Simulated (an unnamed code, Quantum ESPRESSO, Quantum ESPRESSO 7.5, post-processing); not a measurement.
**1T-CdI2, 1 layer in an electric field**

How does 1T-CdI2, 1 layer respond to a gate-like field without added charge?

Method: plane-wave DFT, vdW-DF-cx, GBRV ultrasoft pseudopotentials made under PBE (geometry and cross-check by the unnamed code with PAW datasets; geometry under PBE), in Quantum ESPRESSO 7.5.

Report form: the programs' logs are mostly left out.

### 1. The starting structure

The cell holds 3 atoms: 2 I and 1 Cd. Cell: a = 4.330 Å, b = 4.330 Å, c = 19.423 Å, α = 90.0°, β = 90.0°, γ = 120.0°. It derives from CdI2. Vacuum lies along c.

As a file:

```cif
data_structure
_symmetry_space_group_name_H-M 'P 1'
_symmetry_Int_Tables_number 1
_cell_length_a 4.3300
_cell_length_b 4.3300
_cell_length_c 19.4229
_cell_angle_alpha 90.000
_cell_angle_beta 90.000
_cell_angle_gamma 120.000
_cell_volume 315.37
loop_
_atom_site_label
_atom_site_type_symbol
_atom_site_fract_x
_atom_site_fract_y
_atom_site_fract_z
_atom_site_occupancy
I1 I 0.66667 0.33333 0.43763 1
Cd2 Cd 0.00000 0.00000 0.50000 1
I3 I 0.33333 0.66667 0.56237 1
```

### 2. Geometry from the unnamed code

A relaxation in the unnamed code fixes the structure of this slab for the runs on it.

Input file input.yaml:

```yaml
crystal:
  lattice:
    - [4.33, 0.0, 0.0]
    - [-2.165, 3.7498899984, 0.0]
    - [0.0, 0.0, 19.4229326583]
  atoms:
    - { symbol: I, position: [0.6666666667, 0.3333333333, 0.4376270128] }
    - { symbol: Cd, position: [0.0, 0.0, 0.5] }
    - { symbol: I, position: [0.3333333333, 0.6666666667, 0.5623729872] }
kpoints:
  mp_grid: { grid: [6, 6, 1] }
hamiltonian:
  xc: pbe
scf:
  occupations: { method: fermi_dirac, width: 0.05 }
  convergence: { dr2_threshold: 1.0e-08 }
efield:
  axis: 3
  dipole_correction: true
  ramp_position: 0.97
  ramp_width: 0.04
relax:
  f_tol: 0.01
  cell: { fix: [c, alpha, beta] }
output:
  write_potential: true
  write_density: true
  volumetric_format: npy
```

Launch:

```sh
dft run input.yaml --threads 4 --pin off --max-ram 8192MiB --backend cpu --events-out ev --progress --plain --runs-dir out
```

It took 11 s on 4 threads of Arm Neoverse V2, shared host; peak memory 0.6 GiB; 42 s of CPU time.

The steps of the relaxation:

| step | energy less that of the first step (eV) | largest force component (eV/Å) | pressure (GPa) | volume (Å³) |
| --- | --- | --- | --- | --- |
| 1 | 0.0000 | 3.2733 | 4.33 | 315.37 |
| 2 | -1.0601 | 1.6102 | 1.87 | 321.90 |
| 3 | -1.4541 | 0.4893 | 0.52 | 319.57 |
| 4 | -1.4901 | 0.2441 | -0.29 | 314.85 |
| 5 | -1.5040 | 0.0196 | -0.04 | 316.19 |
| 6 | -1.5041 | 0.0002 | -0.01 | 315.83 |
| 7* | -1.5041 | 0.0002 | -0.01 | 315.83 |

Relaxation steps marked * repeat the geometry before them on a plane-wave basis chosen anew for their cell, so energy and pressure can jump there.

Forces are held to the 6 operations that the run works with; a distortion that breaks them can't arise in this run.

| cell as run | before | after | change |
| --- | --- | --- | --- |
| a (Å) | 4.330 | 4.333 | +0.1 % |
| b (Å) | 4.330 | 4.333 | +0.1 % |

The atoms that moved most (Å, along periodic axes as changes of fractional coordinates times the final cell, across vacuum about the mean position):

| atom | dx | dy | dz | length |
| --- | --- | --- | --- | --- |
| I1 | 0.000 | 0.000 | -0.506 | 0.506 |
| I3 | 0.000 | 0.000 | 0.506 | 0.506 |

Final coordinates:

```cif
data_structure
_symmetry_space_group_name_H-M 'P 1'
_symmetry_Int_Tables_number 1
_cell_length_a 4.3332
_cell_length_b 4.3332
_cell_length_c 19.4229
_cell_angle_alpha 90.000
_cell_angle_beta 90.000
_cell_angle_gamma 120.000
_cell_volume 315.83
loop_
_atom_site_label
_atom_site_type_symbol
_atom_site_fract_x
_atom_site_fract_y
_atom_site_fract_z
_atom_site_occupancy
I1 I 0.66667 0.33333 0.41160 1
Cd2 Cd 0.00000 0.00000 0.50000 1
I3 I 0.33333 0.66667 0.58840 1
```

Read from the output:

| Property | Result |
| --- | --- |
| free energy | -23282.0386 eV |
| Fermi energy | -0.9131 eV |
| gap by band count | 2.503 eV |
| symmetry operations | 6 |
| dipole along the normal | 1.46e-5 e·Å |
| vacuum level at the upper face over a Fermi level inside the gap | 5.151 eV |
| vacuum level at the lower face over a Fermi level inside the gap | 5.151 eV |

### 3. Self-consistent run: no field

The zero-field run is the reference. tefield and dipfield are on already, so that all runs share k-points and boundary.

Level of this step: plane-wave DFT, vdW-DF-cx, GBRV ultrasoft pseudopotentials made under PBE (Quantum ESPRESSO 7.5). input_dft overrides the functional of the files.

Input file f0.in:

```
&control
  prefix = 'f0'
  outdir = './out'
  pseudo_dir = './pseudo'
  calculation = 'scf'
  tprnfor = .true.
  tefield = .true.
  dipfield = .true.
/
&system
  ibrav = 0
  nat = 3
  ntyp = 2
  ecutwfc = 40
  ecutrho = 200
  input_dft = 'vdw-df-cx'
  occupations = 'smearing'
  smearing = 'fd'
  degauss = 0.004
  edir = 3
  emaxpos = 0.97
  eopreg = 0.04
  eamp = 0.0
/
&electrons
  conv_thr = 1e-09
  mixing_beta = 0.4
  electron_maxstep = 120
  mixing_mode = 'plain'
/
ATOMIC_SPECIES
  I   126.9045  i_pbe_v1.uspp.F.UPF
  Cd  112.4140  cd_pbe_v1.uspp.F.UPF
CELL_PARAMETERS angstrom
  4.33318549760080 0.00000000000000 0.00000000000000
  -2.16659274880040 3.75264872023261 -0.00000000000000
  0.00000000000000 -0.00000000000000 19.42293265830000
ATOMIC_POSITIONS crystal
  I   0.666666666667 0.333333333333 0.411595321629
  Cd  0.000000000000 -0.000000000000 0.500000256538
  I   0.333333333333 0.666666666667 0.588404421833
K_POINTS automatic
  6 6 1 0 0 0
```

Launch:

```sh
OMP_NUM_THREADS=1 mpirun -n 4 pw.x -nk 2 -in f0.in > f0.out
```

Numbers from this step:

| Quantity | Value |
| --- | --- |
| free energy | -3338.4967 eV |
| Fermi energy | -1.777 eV |
| dipole along the normal | 0 e·Å |
| valence top, on the run's zero | -3.011 eV |
| conduction bottom, on the run's zero | -0.5639 eV |
| gap by band count | 2.447 eV |

The run needed 11 iterations to bring the estimated error under 1e-09 Ry; the largest force on any atom, held or free, is 0.16 eV/Å.

### 4. Electrostatic potential

plot_num = 11 writes the bare and Hartree potential. It leaves out exchange and correlation, which fade slowly, so it flattens close to the surface.

Input file f0.pot.in:

```
&inputpp
  prefix = 'f0'
  outdir = './out'
  filplot = 'f0.pot.dat'
  plot_num = 11
/
```

Launch:

```sh
OMP_NUM_THREADS=1 mpirun -n 4 pp.x -in f0.pot.in > f0.pot.out
```

Read from the output:

* slope of the potential above: 7.30e-5 eV/Å
* upper vacuum line continued to the top atoms, over the valence top: 6.526 eV
* slope of the potential below: -5.69e-5 eV/Å
* lower vacuum line continued to the bottom atoms, over the valence top: 6.526 eV
* vacuum level at the upper face over the valence top of the mesh: 6.526 eV
* vacuum level at the lower face over the valence top of the mesh: 6.526 eV

The vacuum is flat to 0.1 meV/Å, so its level is well defined. Inside the slab the curve depends on the local part of the pseudopotentials; only the vacuum level has a meaning of its own.

### 5. Bands along a path: no field

A bands run reads the converged density and follows the path given under K_POINTS.

f0.bands.in, as its differences from the input of step 3:

```diff
@@ -1,7 +1,6 @@
 &control
-  prefix = 'f0'
+  prefix = 'f0.bands'
   outdir = './out'
   pseudo_dir = './pseudo'
-  calculation = 'scf'
-  tprnfor = .true.
+  calculation = 'bands'
   tefield = .true.
@@ -23,8 +22,9 @@
   eamp = 0.0
+  nbnd = 19
 /
 &electrons
-  conv_thr = 1e-09
+  conv_thr = 1e-07
   mixing_beta = 0.4
   electron_maxstep = 120
-  mixing_mode = 'plain'
+  mixing_mode = 'local-TF'
 /
@@ -41,3 +41,7 @@
   I   0.333333333333 0.666666666667 0.588404421833
-K_POINTS automatic
-  6 6 1 0 0 0
+K_POINTS crystal_b
+4
+  0.0000000000 0.0000000000 0.0000000000 14
+  0.5000000000 0.0000000000 0.0000000000 14
+  0.3333333333 0.3333333333 0.0000000000 14
+  0.0000000000 0.0000000000 0.0000000000 1
```

Launch:

```sh
cp -r out/f0.save out/f0.bands.save
cp out/f0.xml out/f0.bands.xml
OMP_NUM_THREADS=1 mpirun -n 4 pw.x -nk 4 -in f0.bands.in > f0.bands.out
```

Numbers from this step:

* valence top, on the run's zero: -2.999 eV
* conduction bottom, on the run's zero: -0.5640 eV
* gap by band count: 2.435 eV

Band numbers count within the set of bands kept for display. Electronic bands along the path, in eV, zero at the highest filled level of the SCF mesh; v1 is the highest filled band, c1 the lowest empty one:

| point | v4 | v3 | v2 | v1 | c1 | c2 | c3 | c4 |
| --- | --- | --- | --- | --- | --- | --- | --- | --- |
| Γ | -0.26 | -0.26 | 0.00 | 0.00 | 2.71 | 4.53 | 4.94 | 5.25 |
| halfway | -1.04 | -0.82 | -0.48 | -0.04 | 3.11 | 5.07 | 5.64 | 5.82 |
| M | -1.32 | -1.24 | -0.35 | -0.15 | 2.45 | 5.18 | 6.37 | 6.49 |
| halfway | -1.71 | -1.41 | -0.47 | -0.34 | 2.84 | 5.86 | 6.35 | 6.69 |
| K | -2.11 | -1.80 | -0.47 | -0.47 | 3.05 | 6.21 | 6.21 | 7.54 |
| halfway | -1.52 | -0.76 | -0.47 | -0.27 | 3.22 | 5.53 | 5.66 | 6.14 |
| Γ | -0.26 | -0.26 | 0.00 | 0.00 | 2.71 | 4.53 | 4.94 | 5.25 |

Along this path the valence top lies between Γ and M and the conduction bottom at M.

### 6. Ground state: field 0.1 V/Å

eamp is the field in Hartree atomic units (1 a.u. = 51.42 V/Å). With dipfield on, it is the field in the vacuum beside an isolated sheet. The run starts from the density of the one before.

f1.in, as its differences from the input of step 3:

```diff
@@ -1,3 +1,3 @@
 &control
-  prefix = 'f0'
+  prefix = 'f1'
   outdir = './out'
@@ -22,3 +22,3 @@
   eopreg = 0.04
-  eamp = 0.0
+  eamp = 0.00194469
 /
@@ -29,2 +29,3 @@
   mixing_mode = 'plain'
+  startingpot = 'file'
 /
```

Launch:

```sh
cp -r out/f0.save out/f1.save
OMP_NUM_THREADS=1 mpirun -n 4 pw.x -nk 2 -in f1.in > f1.out
```

Read from the output:

```
free energy                          : -3338.4992 eV
Fermi energy                         : -1.772 eV
dipole along the normal              : 0.04868 e·Å
valence top, on the run's zero       : -2.996 eV
conduction bottom, on the run's zero : -0.5505 eV
gap by band count                    : 2.446 eV
```

The dipole goes from -0.0000 to 0.0487 e Å, 0.4868 e Å per V/Å.

### 7. Electrostatic potential

Input file f1.pot.in:

```
&inputpp
  prefix = 'f1'
  outdir = './out'
  filplot = 'f1.pot.dat'
  plot_num = 11
/
```

Launch:

```sh
OMP_NUM_THREADS=1 mpirun -n 4 pp.x -in f1.pot.in > f1.pot.out
```

Numbers from this step:

| Item | Value |
| --- | --- |
| slope of the potential above | 0.1001 eV/Å |
| upper vacuum line continued to the top atoms, over the valence top | 6.427 eV |
| slope of the potential below | 0.09993 eV/Å |
| lower vacuum line continued to the bottom atoms, over the valence top | 6.625 eV |

The slope in the vacuum is 0.100 eV/Å for an applied 0.10 V/Å, as it should be.

### 8. SCF with pw.x: field 0.2 V/Å

f2.in, as its differences from the input of step 6:

```diff
@@ -1,3 +1,3 @@
 &control
-  prefix = 'f1'
+  prefix = 'f2'
   outdir = './out'
@@ -22,3 +22,3 @@
   eopreg = 0.04
-  eamp = 0.00194469
+  eamp = 0.00388938
 /
```

Launch:

```sh
cp -r out/f0.save out/f2.save
OMP_NUM_THREADS=1 mpirun -n 4 pw.x -nk 2 -in f2.in > f2.out
```

Read from the output:

- free energy: -3338.5065 eV
- Fermi energy: -1.724 eV
- dipole along the normal: 0.09735 e·Å
- valence top, on the run's zero: -2.980 eV
- conduction bottom, on the run's zero: -0.5383 eV
- gap by band count: 2.442 eV

The dipole goes from -0.0000 to 0.0974 e Å, 0.4868 e Å per V/Å.

### 9. Electrostatic potential

Input file f2.pot.in:

```
&inputpp
  prefix = 'f2'
  outdir = './out'
  filplot = 'f2.pot.dat'
  plot_num = 11
/
```

Launch:

```sh
OMP_NUM_THREADS=1 mpirun -n 4 pp.x -in f2.pot.in > f2.pot.out
```

Numbers from this step:

```
slope of the potential above                                          : 0.2001 eV/Å
upper vacuum line continued to the top atoms, over the valence top    : 6.326 eV
slope of the potential below                                          : 0.1999 eV/Å
lower vacuum line continued to the bottom atoms, over the valence top : 6.723 eV
```

The slope in the vacuum is 0.200 eV/Å for an applied 0.20 V/Å, as it should be.

### 10. Band structure: field 0.2 V/Å

f2.bands.in, as its differences from the input of step 5:

```diff
@@ -1,3 +1,3 @@
 &control
-  prefix = 'f0.bands'
+  prefix = 'f2.bands'
   outdir = './out'
@@ -21,3 +21,3 @@
   eopreg = 0.04
-  eamp = 0.0
+  eamp = 0.00388938
   nbnd = 19
```

Launch:

```sh
cp -r out/f2.save out/f2.bands.save
cp out/f2.xml out/f2.bands.xml
OMP_NUM_THREADS=1 mpirun -n 4 pw.x -nk 4 -in f2.bands.in > f2.bands.out
```

Numbers from this step:

* valence top, on the run's zero: -2.970 eV
* conduction bottom, on the run's zero: -0.5384 eV
* gap by band count: 2.431 eV

Band numbers count within the set of bands kept for display. The electronic bands at the labelled points (eV, zero at the highest filled level of the SCF mesh; v1 is the highest filled band, c1 the lowest empty one):

| point | v4 | v3 | v2 | v1 | c1 | c2 | c3 | c4 |
| --- | --- | --- | --- | --- | --- | --- | --- | --- |
| Γ | -0.27 | -0.27 | 0.00 | 0.00 | 2.70 | 4.35 | 4.56 | 5.49 |
| halfway | -1.04 | -0.83 | -0.48 | -0.05 | 3.11 | 4.86 | 5.30 | 6.01 |
| M | -1.33 | -1.24 | -0.36 | -0.16 | 2.44 | 5.18 | 6.30 | 6.49 |
| halfway | -1.72 | -1.41 | -0.47 | -0.34 | 2.83 | 5.85 | 6.33 | 6.65 |
| K | -2.11 | -1.80 | -0.49 | -0.45 | 3.05 | 6.18 | 6.21 | 7.46 |
| halfway | -1.53 | -0.77 | -0.48 | -0.27 | 3.22 | 5.12 | 5.81 | 5.88 |
| Γ | -0.27 | -0.27 | 0.00 | 0.00 | 2.70 | 4.35 | 4.56 | 5.49 |

Upper empty bands that drop with the field can be states of the vacuum, held by the sawtooth; they depend on the cell's width.

Along this path the valence top lies between Γ and M and the conduction bottom at M.

### 11. Ground state: field -0.2 V/Å

f3.in, as its differences from the input of step 8:

```diff
@@ -1,3 +1,3 @@
 &control
-  prefix = 'f2'
+  prefix = 'f3'
   outdir = './out'
@@ -22,3 +22,3 @@
   eopreg = 0.04
-  eamp = 0.00388938
+  eamp = -0.00388938
 /
```

Launch:

```sh
cp -r out/f0.save out/f3.save
OMP_NUM_THREADS=1 mpirun -n 4 pw.x -nk 2 -in f3.in > f3.out
```

This step gave:

| Quantity | Value |
| --- | --- |
| Fermi energy | -1.775 eV |
| dipole along the normal | -0.09735 e·Å |
| valence top, on the run's zero | -3.036 eV |
| conduction bottom, on the run's zero | -0.5944 eV |
| gap by band count | 2.442 eV |

The dipole goes from -0.0000 to -0.0974 e Å, 0.4868 e Å per V/Å.

### 12. Potential by pp.x

Input file f3.pot.in:

```
&inputpp
  prefix = 'f3'
  outdir = './out'
  filplot = 'f3.pot.dat'
  plot_num = 11
/
```

Launch:

```sh
OMP_NUM_THREADS=1 mpirun -n 4 pp.x -in f3.pot.in > f3.pot.out
```

Read from the output:

| Property | Result |
| --- | --- |
| slope of the potential above | -0.1999 eV/Å |
| upper vacuum line continued to the top atoms, over the valence top | 6.723 eV |
| slope of the potential below | -0.2000 eV/Å |
| lower vacuum line continued to the bottom atoms, over the valence top | 6.326 eV |

The slope in the vacuum is -0.200 eV/Å for an applied -0.20 V/Å, as it should be.

Each curve counts from the valence top of its own run.

The runs together. Table of potential energy by z:

| z (Å) | potential at 0 V/Å (eV) | potential at 0.1 V/Å (eV) | potential at 0.2 V/Å (eV) | potential at -0.2 V/Å (eV) |
| --- | --- | --- | --- | --- |
| 0 | 6.53 | 6.18 | 5.82 | 7.23 |
| 1 | 6.53 | 5.93 | 5.32 | 7.73 |
| 2 | 6.53 | 6.03 | 5.52 | 7.53 |
| 3 | 6.53 | 6.13 | 5.72 | 7.33 |
| 4 | 6.53 | 6.23 | 5.92 | 7.13 |
| 5 | 6.52 | 6.32 | 6.11 | 6.92 |
| 6 | 6.37 | 6.27 | 6.16 | 6.59 |
| 7 | 3.83 | 3.79 | 3.75 | 3.91 |
| 8 | -9.17 | -9.19 | -9.22 | -9.14 |
| 9 | -0.946 | -0.959 | -0.975 | -0.926 |
| 10 | -2.73 | -2.72 | -2.72 | -2.74 |
| 11 | -5.91 | -5.89 | -5.88 | -5.95 |
| 12 | -2.38 | -2.35 | -2.33 | -2.44 |
| 13 | 6.02 | 6.09 | 6.16 | 5.87 |
| 14 | 6.50 | 6.66 | 6.81 | 6.17 |
| 15 | 6.52 | 6.78 | 7.04 | 6.01 |
| 16 | 6.53 | 6.88 | 7.24 | 5.81 |
| 17 | 6.53 | 6.98 | 7.44 | 5.61 |
| 18 | 6.53 | 7.08 | 7.64 | 5.41 |
| 19 | 6.53 | 6.90 | 7.26 | 5.78 |

### 13. Bands along a path: field -0.2 V/Å

f3.bands.in, as its differences from the input of step 10:

```diff
@@ -1,3 +1,3 @@
 &control
-  prefix = 'f2.bands'
+  prefix = 'f3.bands'
   outdir = './out'
@@ -21,3 +21,3 @@
   eopreg = 0.04
-  eamp = 0.00388938
+  eamp = -0.00388938
   nbnd = 19
```

Launch:

```sh
cp -r out/f3.save out/f3.bands.save
cp out/f3.xml out/f3.bands.xml
OMP_NUM_THREADS=1 mpirun -n 4 pw.x -nk 4 -in f3.bands.in > f3.bands.out
```

This step gave:

```
valence top, on the run's zero : -3.026 eV
gap by band count              : 2.431 eV
```

Band numbers count within the set of bands kept for display. The electronic bands at the labelled points (eV, zero at the highest filled level of the SCF mesh; v1 is the highest filled band, c1 the lowest empty one):

| point | v4 | v3 | v2 | v1 | c1 | c2 | c3 | c4 |
| --- | --- | --- | --- | --- | --- | --- | --- | --- |
| Γ | -0.27 | -0.27 | 0.00 | 0.00 | 2.70 | 4.41 | 4.57 | 5.60 |
| halfway | -1.04 | -0.83 | -0.48 | -0.05 | 3.11 | 4.90 | 5.34 | 6.08 |
| M | -1.33 | -1.24 | -0.36 | -0.16 | 2.44 | 5.18 | 6.31 | 6.49 |
| halfway | -1.72 | -1.41 | -0.47 | -0.34 | 2.83 | 5.85 | 6.33 | 6.66 |
| K | -2.11 | -1.80 | -0.49 | -0.45 | 3.05 | 6.18 | 6.21 | 7.46 |
| halfway | -1.53 | -0.77 | -0.48 | -0.27 | 3.22 | 5.16 | 5.82 | 5.95 |
| Γ | -0.27 | -0.27 | 0.00 | 0.00 | 2.70 | 4.41 | 4.57 | 5.60 |

Upper empty bands that drop with the field can be states of the vacuum, held by the sawtooth; they depend on the cell's width.

Along this path the valence top lies between Γ and M and the conduction bottom at M.

### 14. Density by pp.x

The density shows how far the electrons spill into the vacuum.

Input file f0.rho.in:

```
&inputpp
  prefix = 'f0'
  outdir = './out'
  filplot = 'f0.rho.dat'
  plot_num = 0
/
```

Launch:

```sh
OMP_NUM_THREADS=1 mpirun -n 4 pp.x -in f0.rho.in > f0.rho.out
```

Numbers from this step:

| Item | Value |
| --- | --- |
| electrons by integration | 26.00 e |

Mean over planes. Table of valence density, planar mean by z:

| z (Å) | valence density, planar mean (e/Å³) |
| --- | --- |
| 4.0 | 2.5e-5 |
| 4.5 | 9.9e-5 |
| 5.0 | 4.0e-4 |
| 5.5 | 0.00161 |
| 6.0 | 0.00675 |
| 6.5 | 0.0289 |
| 7.0 | 0.105 |
| 7.5 | 0.187 |
| 8.0 | 0.234 |
| 8.5 | 0.226 |
| 9.0 | 0.271 |
| 9.5 | 0.605 |
| 10.0 | 0.570 |
| 10.5 | 0.251 |
| 11.0 | 0.221 |
| 11.5 | 0.228 |
| 12.0 | 0.184 |
| 12.5 | 0.0882 |
| 13.0 | 0.0232 |
| 13.5 | 0.00536 |
| 14.0 | 0.00131 |
| 14.5 | 3.2e-4 |
| 15.0 | 7.9e-5 |
| 15.5 | 2.0e-5 |

Valence density in the ca plane at fractional y = 0.333, with atoms of I within 0.2 Å of it. It is the smooth field of the valence electrons, not physical close to the nuclei.

Ten steps, logarithmic in the rise over the least value, from '0' (0.0 e/Å³) to '9' (1.6 e/Å³), each cell a mean:
```
00000000000000013466766543334443210000000000
00000000000000124677777643222222100000000000
00000000000000135777867643211111000000000000
00000000000000135778967653111111000000000000
00000000000000135776677643212211100000000000
00000000000000124677777543223332110000000000
00000000000000012456665443444443210000000000
00000000000000001234444444555554321000000000
00000000000000000122333455566665421000000000
00000000000000000122333455556665321000000000
00000000000000001234444444455554321000000000
```
Columns run along c (16.0 Å, from fractional 0.04 to 0.87 of the cell), rows up along a (4.3 Å). Atoms in or near the plane, at fractional coordinates: I at (0.41, 0.67).

The density integrates to 26.000 electrons, as the 26 of the input ask.

### 15. Density by pp.x

Input file f2.rho.in:

```
&inputpp
  prefix = 'f2'
  outdir = './out'
  filplot = 'f2.rho.dat'
  plot_num = 0
/
```

Launch:

```sh
OMP_NUM_THREADS=1 mpirun -n 4 pp.x -in f2.rho.in > f2.rho.out
```

### 16. Charge moved by a field of 0.2 V/Å

This step gave:

* largest charge moved across a plane: 0.001044 e/Å²
* dipole step: -1.083 eV

Planar mean against z:

| z (Å) | planar mean (e/Å³) |
| --- | --- |
| 1 | 1.3e-8 |
| 2 | 1.0e-7 |
| 3 | 8.2e-7 |
| 4 | 6.4e-6 |
| 5 | 4.7e-5 |
| 6 | 2.7e-4 |
| 7 | 6.3e-4 |
| 8 | 1.6e-4 |
| 9 | -2.1e-4 |
| 10 | 1.8e-4 |
| 11 | -2.0e-5 |
| 12 | -3.4e-4 |
| 13 | -4.9e-4 |
| 14 | -9.2e-5 |
| 15 | -1.2e-5 |
| 16 | -1.4e-6 |
| 17 | -1.4e-7 |
| 18 | -1.4e-8 |

Running integral, electrons below z against z:

| z (Å) | running integral, electrons below z (e/Å²) |
| --- | --- |
| 2 | 5.3e-8 |
| 3 | 4.4e-7 |
| 4 | 3.5e-6 |
| 5 | 2.6e-5 |
| 6 | 1.7e-4 |
| 7 | 7.0e-4 |
| 8 | 0.00102 |
| 9 | 9.7e-4 |
| 10 | 9.1e-4 |
| 11 | 0.00104 |
| 12 | 8.4e-4 |
| 13 | 2.7e-4 |
| 14 | 4.2e-5 |
| 15 | 5.0e-6 |
| 16 | 5.4e-7 |
| 17 | 5.3e-8 |

(Continued in part 2 of 2.)

[Logs are printed without paths, hosts, clocks, repeated set-up lines and the standing remarks that a program may print on its own settings, such as how far it seeks lower states.]

[Hosts, paths, dates, database ids (printed as entryN), source tags and the programs' standing remarks are cut or masked in the printed files.]

[Maps of the electrostatic potential energy from the unnamed code leave out the sawtooth potential of an applied field or a dipole correction, so their vacuum need not be flat; planar profiles and work functions include it.]
